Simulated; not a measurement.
# Al(100) / 1 layer Rh(100) / Al(100): resistance against film thickness, part 2 of 3

Aim: what a thin film of another metal adds to the resistance, first Al(100) / 1 layer Rh(100) / Al(100).

unnamed code; plane-wave DFT, PBE, PAW files; ballistic transport by layer matching (Landauer), zero bias; PAW set soft_1 (the session's first sound run).

So far. Step 2 (With 1 layer): The lead's potential steps by 34 meV from period to period, which the log calls too much for a lead. The program estimates the junction's conductance to 6.8 % from the k-mesh, 0.7 % from the leads' distance from neutral and 9.2 % from their steps.

### Step 3. With 3 layers, film layers 3

The stack now holds 3 film layers; the k-mesh follows the cell, and the energies span -0.27 to 0.27 eV.

System of this step: Al(100) / 3 layers Rh(100) / Al(100). The cell holds 12 atoms: 9 Al and 3 Rh. Cell: a = 2.862 Å, b = 2.862 Å, c = 23.251 Å, α = 90.0°, β = 90.0°, γ = 90.0°. It derives from Al and Rh. Regions: lead, 9 atoms (9 Al); films, 3 atoms (3 Rh). The structure is stacked along c, and the current runs across the ab planes.

The input, input.yaml:

```yaml
crystal:
  lattice:
    - [2.862347037, 0.0, 0.0]
    - [0.0, 2.862347037, 0.0]
    - [0.0, 0.0, 23.2512180215]
  atoms:
    - { symbol: Al, position: [0.0, 0.0, 0.043524279] }
    - { symbol: Al, position: [0.5, 0.5, 0.130572837] }
    - { symbol: Al, position: [0.0, 0.0, 0.2176213949] }
    - { symbol: Al, position: [0.5, 0.5, 0.3046699529] }
    - { symbol: Rh, position: [0.0, 0.0, 0.3842880616] }
    - { symbol: Rh, position: [0.5, 0.5, 0.456475721] }
    - { symbol: Rh, position: [0.0, 0.0, 0.5286633804] }
    - { symbol: Al, position: [0.5, 0.5, 0.6082814891] }
    - { symbol: Al, position: [0.0, 0.0, 0.6953300471] }
    - { symbol: Al, position: [0.5, 0.5, 0.7823786051] }
    - { symbol: Al, position: [0.0, 0.0, 0.869427163] }
    - { symbol: Al, position: [0.5, 0.5, 0.956475721] }
kpoints:
  mp_grid: { grid: [13, 13, 2] }
hamiltonian:
  xc: pbe
  pseudopotentials: { kind: paw, paw: { folder: soft_1 } }
scf:
  occupations: { method: fermi_dirac, width: 0.1 }
output:
  transmission:
    leads: [[0, 1]]
    kmesh: [26, 26]
    e_range: [-0.27, 0.27]
    de: 0.036
  write_potential: true
  write_density: true
  volumetric_format: npy
```

Command:

```sh
$ dft run input.yaml --threads 4 --pin off --max-ram 8192MiB --backend cpu --events-out ev --progress --plain --runs-dir out
```

Numbers of over 12 decimals in the logs are rounded to 6 here.

What it wrote:

```text
[...]
Crystal: 12 atoms, lattice volume = 190.498 Å³
Basis set: ecut = 420 eV, 3729 PW (Γ)
Bands: 51, of which v1, the nominal top of the filled ones, is band 39 counted from 1 (38 counted from 0)
Symmetry: 16 space group operations
[...]
k-points: 56 of 338
[...]
--- Transmission ---
  basis      : 69 plane waves across, 33 finite elements along
  points     : 105, standing for a mesh of 26 x 26
[...]
filled         : 8.8 meV under the level at which it is neutral
    channels       : 1.628698e0 a spin
[...]
slowest decay  : 0.0256 /Å at (0.5000, 0.4615)
  junction   : crystal 0 to crystal 0, -0.70 to 20.53 Å
    transmission   : 4.079943e-1 a spin
[...]
resistance     : 1.9059e-3 Ω µm² beyond half of each lead's own
[key lines of the parts left out:]
SCF converged after 10 iterations
Free energy (F): -24047.681180 eV
Fermi energy:    10.962570 eV
```

The job ended after 70 s (4 threads of Intel Xeon Platinum 8375C at 2.90GHz (Ice Lake), shared host; peak memory 0.89 GiB).

Numbers from this step:

| Quantity | Value |
| --- | --- |
| free energy | -24047.6812 eV |
| energy at zero smearing | -24047.5412 eV |
| Fermi energy | 10.96 eV |
| step of the lead's potential | 32.6 meV |
| estimated errors of the lead's conductance | 0, 5.5, 0 % (band edges, k-mesh, distance from neutral) |
| lead conductance per cell | 1.620 G₀ |
| conductance of the junction | 3.91e14 S/m² |
| junction conductance per cell | 0.4133 G₀ |
| estimated errors of the junction's conductance | 0.6, 0.2, 9.6, 36.5, 0.1 % (energy step, band edges, k-mesh, leads' steps, distance from neutral) |
| area resistance that the stack adds (contact term taken off, spin by spin) | 1.906 fΩ m² |

Per spin. Table of transmission, zone mean by energy, zero at the Fermi level:

```csv
energy (eV),"transmission, zone mean"
-0.270,0.497
-0.234,0.486
-0.198,0.477
-0.162,0.437
-0.126,0.436
-0.090,0.418
-0.054,0.421
-0.018,0.407
0.018,0.408
0.054,0.414
0.090,0.457
0.126,0.492
0.162,0.487
0.198,0.502
0.234,0.529
0.270,0.532
```

The conductance of the junction is 3.9e14 S/m², 46 % under the 7.2e14 S/m² of the last finished run.

### Step 4. With 5 layers, k-mesh 13×13×1, film layers 5

The stack now holds 5 film layers; the k-mesh follows the cell, and the energies span -0.27 to 0.27 eV.

System of this step: Al(100) / 5 layers Rh(100) / Al(100). The cell holds 14 atoms: 9 Al and 5 Rh. Cell: a = 2.862 Å, b = 2.862 Å, c = 26.608 Å, α = 90.0°, β = 90.0°, γ = 90.0°. It derives from Al and Rh. Regions: lead, 9 atoms (9 Al); films, 5 atoms (5 Rh). The structure is stacked along c, and the current runs across the ab planes.

input.yaml, the sections that differ from step 3:

```yaml
crystal:
  lattice:
    - [2.862347037, 0.0, 0.0]
    - [0.0, 2.862347037, 0.0]
    - [0.0, 0.0, 26.6081200358]
  atoms:
    - { symbol: Al, position: [0.0, 0.0, 0.0380332206] }
    - { symbol: Al, position: [0.5, 0.5, 0.1140996619] }
    - { symbol: Al, position: [0.0, 0.0, 0.1901661032] }
    - { symbol: Al, position: [0.5, 0.5, 0.2662325444] }
    - { symbol: Rh, position: [0.0, 0.0, 0.3358059679] }
    - { symbol: Rh, position: [0.5, 0.5, 0.3988863737] }
    - { symbol: Rh, position: [0.0, 0.0, 0.4619667794] }
    - { symbol: Rh, position: [0.5, 0.5, 0.5250471851] }
    - { symbol: Rh, position: [0.0, 0.0, 0.5881275908] }
    - { symbol: Al, position: [0.5, 0.5, 0.6577010143] }
    - { symbol: Al, position: [0.0, 0.0, 0.7337674556] }
    - { symbol: Al, position: [0.5, 0.5, 0.8098338968] }
    - { symbol: Al, position: [0.0, 0.0, 0.8859003381] }
    - { symbol: Al, position: [0.5, 0.5, 0.9619667794] }
kpoints:
  mp_grid: { grid: [13, 13, 1] }
# hamiltonian, scf, output: as in step 3
```

What it wrote:

```text
[...]
Crystal: 14 atoms, lattice volume = 218.001 Å³
Basis set: ecut = 420 eV, 4269 PW (Γ)
Bands: 70, of which v1, the nominal top of the filled ones, is band 56 counted from 1 (55 counted from 0)
Symmetry: 16 space group operations
[...]
k-points: 28 of 169
[...]
--- Transmission ---
  basis      : 69 plane waves across, 39 finite elements along
  points     : 105, standing for a mesh of 26 x 26
[...]
filled         : 13.1 meV under the level at which it is neutral
    channels       : 1.628698e0 a spin
[...]
slowest decay  : 0.0259 /Å at (0.5000, 0.4615)
  junction   : crystal 0 to crystal 0, -0.70 to 23.89 Å
    transmission   : 4.905098e-1 a spin
[...]
resistance     : 1.5585e-3 Ω µm² beyond half of each lead's own
[key lines of the parts left out:]
SCF converged after 9 iterations
Free energy (F): -36853.182153 eV
Fermi energy:    12.384370 eV
```

Elapsed: 78 s, on 4 threads; peak memory 0.93 GiB; 4.4 min of CPU time.

This step gave:

```
free energy                                                                : -36853.1822 eV
energy at zero smearing                                                    : -36852.9868 eV
Fermi energy                                                               : 12.38 eV
step of the lead's potential                                               : 35.6 meV
estimated errors of the lead's conductance                                 : 0, 5.4, 0.1 % (band edges, k-mesh, distance from neutral)
lead conductance per cell                                                  : 1.619 G₀
conductance of the junction                                                : 4.52e14 S/m²
junction conductance per cell                                              : 0.4781 G₀
estimated errors of the junction's conductance                             : 1.1, 0, 9.1, 55.7, 0.3 % (energy step, band edges, k-mesh, leads' steps, distance from neutral)
area resistance that the stack adds (contact term taken off, spin by spin) : 1.558 fΩ m²
```

Per spin. The transmission, zone mean by energy, zero at the Fermi level:

| energy (eV) | transmission, zone mean |
| --- | --- |
| -0.270 | 0.523 |
| -0.234 | 0.519 |
| -0.198 | 0.516 |
| -0.162 | 0.482 |
| -0.126 | 0.456 |
| -0.090 | 0.504 |
| -0.054 | 0.487 |
| -0.018 | 0.468 |
| 0.018 | 0.491 |
| 0.054 | 0.482 |
| 0.090 | 0.427 |
| 0.126 | 0.471 |
| 0.162 | 0.466 |
| 0.198 | 0.494 |
| 0.234 | 0.498 |
| 0.270 | 0.485 |

The conductance of the junction is 4.5e14 S/m², 16 % over the 3.9e14 S/m² of the last finished run, no more than the error estimates, leads' steps apart, of 9.6 and 9.1 % together. The estimate from the leads' steps, 56 %, is larger still.

### Step 5. With 7 layers, k-mesh 13×13×1, film layers 7

The stack now holds 7 film layers; the k-mesh follows the cell, and the energies span -0.27 to 0.27 eV.

System of this step: Al(100) / 7 layers Rh(100) / Al(100). The cell holds 16 atoms: 9 Al and 7 Rh. Its edges and angles: a = 2.862 Å, b = 2.862 Å, c = 29.965 Å, α = 90.0°, β = 90.0°, γ = 90.0°. It derives from Al and Rh. Regions: lead, 9 atoms (9 Al); films, 7 atoms (7 Rh). The structure is stacked along c, and the current runs across the ab planes.

input.yaml, the sections that differ from step 4:

```yaml
crystal:
  lattice:
    - [2.862347037, 0.0, 0.0]
    - [0.0, 2.862347037, 0.0]
    - [0.0, 0.0, 29.9650220502]
  atoms:
    - { symbol: Al, position: [0.0, 0.0, 0.0337724597] }
    - { symbol: Al, position: [0.5, 0.5, 0.1013173791] }
    - { symbol: Al, position: [0.0, 0.0, 0.1688622986] }
    - { symbol: Al, position: [0.5, 0.5, 0.236407218] }
    - { symbol: Rh, position: [0.0, 0.0, 0.2981865152] }
    - { symbol: Rh, position: [0.5, 0.5, 0.3542001902] }
    - { symbol: Rh, position: [0.0, 0.0, 0.4102138653] }
    - { symbol: Rh, position: [0.5, 0.5, 0.4662275403] }
    - { symbol: Rh, position: [0.0, 0.0, 0.5222412153] }
    - { symbol: Rh, position: [0.5, 0.5, 0.5782548903] }
    - { symbol: Rh, position: [0.0, 0.0, 0.6342685654] }
    - { symbol: Al, position: [0.5, 0.5, 0.6960478626] }
    - { symbol: Al, position: [0.0, 0.0, 0.763592782] }
    - { symbol: Al, position: [0.5, 0.5, 0.8311377014] }
    - { symbol: Al, position: [0.0, 0.0, 0.8986826209] }
    - { symbol: Al, position: [0.5, 0.5, 0.9662275403] }
# kpoints, hamiltonian, scf, output: as in step 4
```

What it wrote:

```text
[...]
Crystal: 16 atoms, lattice volume = 245.504 Å³
Basis set: ecut = 420 eV, 4793 PW (Γ)
Bands: 89, of which v1, the nominal top of the filled ones, is band 73 counted from 1 (72 counted from 0)
Symmetry: 16 space group operations
[...]
k-points: 28 of 169
[...]
--- Transmission ---
  basis      : 69 plane waves across, 46 finite elements along
  points     : 105, standing for a mesh of 26 x 26
[...]
filled         : 5.3 meV under the level at which it is neutral
    channels       : 1.628698e0 a spin
[...]
slowest decay  : 0.0253 /Å at (0.5000, 0.4615)
  junction   : crystal 0 to crystal 0, -0.70 to 27.24 Å
    transmission   : 4.184617e-1 a spin
[...]
resistance     : 1.7773e-3 Ω µm² beyond half of each lead's own
[key lines of the parts left out:]
SCF converged after 10 iterations
Free energy (F): -49658.739253 eV
Fermi energy:    13.508321 eV
```

It took 1.8 min on 4 threads; peak memory 1.1 GiB; 5.9 min of CPU time.

Numbers from this step:

```
free energy                                                                : -49658.7393 eV
energy at zero smearing                                                    : -49658.5014 eV
Fermi energy                                                               : 13.51 eV
step of the lead's potential                                               : 34 meV
estimated errors of the lead's conductance                                 : 0, 5.5, 0 % (band edges, k-mesh, distance from neutral)
lead conductance per cell                                                  : 1.620 G₀
conductance of the junction                                                : 4.12e14 S/m²
junction conductance per cell                                              : 0.4352 G₀
estimated errors of the junction's conductance                             : 0.3, 0, 11.2, 61.1, 0.1 % (energy step, band edges, k-mesh, leads' steps, distance from neutral)
area resistance that the stack adds (contact term taken off, spin by spin) : 1.777 fΩ m²
```

Per spin. The transmission, zone mean by energy, zero at the Fermi level:

| energy (eV) | transmission, zone mean |
| --- | --- |
| -0.270 | 0.445 |
| -0.234 | 0.480 |
| -0.198 | 0.486 |
| -0.162 | 0.485 |
| -0.126 | 0.465 |
| -0.090 | 0.463 |
| -0.054 | 0.421 |
| -0.018 | 0.447 |
| 0.018 | 0.418 |
| 0.054 | 0.447 |
| 0.090 | 0.389 |
| 0.126 | 0.426 |
| 0.162 | 0.500 |
| 0.198 | 0.518 |
| 0.234 | 0.517 |
| 0.270 | 0.568 |

The conductance of the junction is 4.1e14 S/m², 9.0 % under the 4.5e14 S/m² of the last finished run, within the error estimates, leads' steps apart, of 9.1 and 11 %. The estimate from the leads' steps, 61 %, is larger still.

### Step 6. With 9 layers, k-mesh 13×13×1, film layers 9

The stack now holds 9 film layers; the k-mesh follows the cell, and the energies span -0.27 to 0.27 eV.

System of this step: Al(100) / 9 layers Rh(100) / Al(100). The cell holds 18 atoms: 9 Al and 9 Rh. Cell: a = 2.862 Å, b = 2.862 Å, c = 33.322 Å, α = 90.0°, β = 90.0°, γ = 90.0°. It derives from Al and Rh. Regions: lead, 9 atoms (9 Al); films, 9 atoms (9 Rh). The structure is stacked along c, and the current runs across the ab planes.

input.yaml, the sections that differ from step 5:

```yaml
crystal:
  lattice:
    - [2.862347037, 0.0, 0.0]
    - [0.0, 2.862347037, 0.0]
    - [0.0, 0.0, 33.3219240645]
  atoms:
    - { symbol: Al, position: [0.0, 0.0, 0.03037017] }
    - { symbol: Al, position: [0.5, 0.5, 0.0911105101] }
    - { symbol: Al, position: [0.0, 0.0, 0.1518508502] }
    - { symbol: Al, position: [0.5, 0.5, 0.2125911903] }
    - { symbol: Rh, position: [0.0, 0.0, 0.2681467459] }
    - { symbol: Rh, position: [0.5, 0.5, 0.3185175169] }
    - { symbol: Rh, position: [0.0, 0.0, 0.3688882879] }
    - { symbol: Rh, position: [0.5, 0.5, 0.4192590589] }
    - { symbol: Rh, position: [0.0, 0.0, 0.46962983] }
    - { symbol: Rh, position: [0.5, 0.5, 0.520000601] }
    - { symbol: Rh, position: [0.0, 0.0, 0.570371372] }
    - { symbol: Rh, position: [0.5, 0.5, 0.620742143] }
    - { symbol: Rh, position: [0.0, 0.0, 0.6711129141] }
    - { symbol: Al, position: [0.5, 0.5, 0.7266684696] }
    - { symbol: Al, position: [0.0, 0.0, 0.7874088097] }
    - { symbol: Al, position: [0.5, 0.5, 0.8481491498] }
    - { symbol: Al, position: [0.0, 0.0, 0.9088894899] }
    - { symbol: Al, position: [0.5, 0.5, 0.96962983] }
# kpoints, hamiltonian, scf, output: as in step 5
```

What it wrote:

```text
[...]
Crystal: 18 atoms, lattice volume = 273.008 Å³
Basis set: ecut = 420 eV, 5339 PW (Γ)
Bands: 108, of which v1, the nominal top of the filled ones, is band 90 counted from 1 (89 counted from 0)
Symmetry: 16 space group operations
[...]
k-points: 28 of 169
[...]
--- Transmission ---
  basis      : 69 plane waves across, 52 finite elements along
  points     : 105, standing for a mesh of 26 x 26
[...]
filled         : 15.9 meV under the level at which it is neutral
    channels       : 1.628698e0 a spin
[...]
slowest decay  : 0.0261 /Å at (0.5000, 0.4615)
  junction   : crystal 0 to crystal 0, -0.70 to 30.60 Å
    transmission   : 4.785147e-1 a spin
[...]
resistance     : 1.7889e-3 Ω µm² beyond half of each lead's own
[key lines of the parts left out:]
SCF converged after 10 iterations
Free energy (F): -62464.239007 eV
Fermi energy:    14.390450 eV
```

Wall time 2.3 min (4 threads); peak memory 1.3 GiB; 7.6 min of CPU time.

This step gave:

| Property | Result |
| --- | --- |
| free energy | -62464.2390 eV |
| energy at zero smearing | -62463.9305 eV |
| Fermi energy | 14.39 eV |
| step of the lead's potential | 32.9 meV |
| estimated errors of the lead's conductance | 0, 5.4, 0.1 % (band edges, k-mesh, distance from neutral) |
| lead conductance per cell | 1.619 G₀ |
| conductance of the junction | 4.10e14 S/m² |
| junction conductance per cell | 0.4330 G₀ |
| estimated errors of the junction's conductance | 0.4, 1.1, 11.2, 73, 1.8 % (energy step, band edges, k-mesh, leads' steps, distance from neutral) |
| area resistance that the stack adds (contact term taken off, spin by spin) | 1.789 fΩ m² |

Per spin. Transmission, zone mean against energy, zero at the Fermi level:

```csv
energy (eV),"transmission, zone mean"
-0.270,0.440
-0.234,0.435
-0.198,0.411
-0.162,0.398
-0.126,0.375
-0.090,0.384
-0.054,0.373
-0.018,0.426
0.018,0.479
0.054,0.436
0.090,0.442
0.126,0.486
0.162,0.465
0.198,0.495
0.234,0.461
0.270,0.484
```

The conductance of the junction is 4.1e14 S/m², 0.50 % under the 4.1e14 S/m² of the last finished run, within the error estimates, leads' steps apart, of 11 and 11 %. The estimate from the leads' steps, 73 %, is larger still.

(Part 2 of 3 ends here.)

[Logs are printed without paths, hosts, clocks, repeated set-up lines and the standing remarks that a program may print on its own settings, such as how far it seeks lower states.]

[Hosts, paths, dates, database ids (printed as entryN), source tags and the programs' standing remarks are cut or masked in the printed files.]
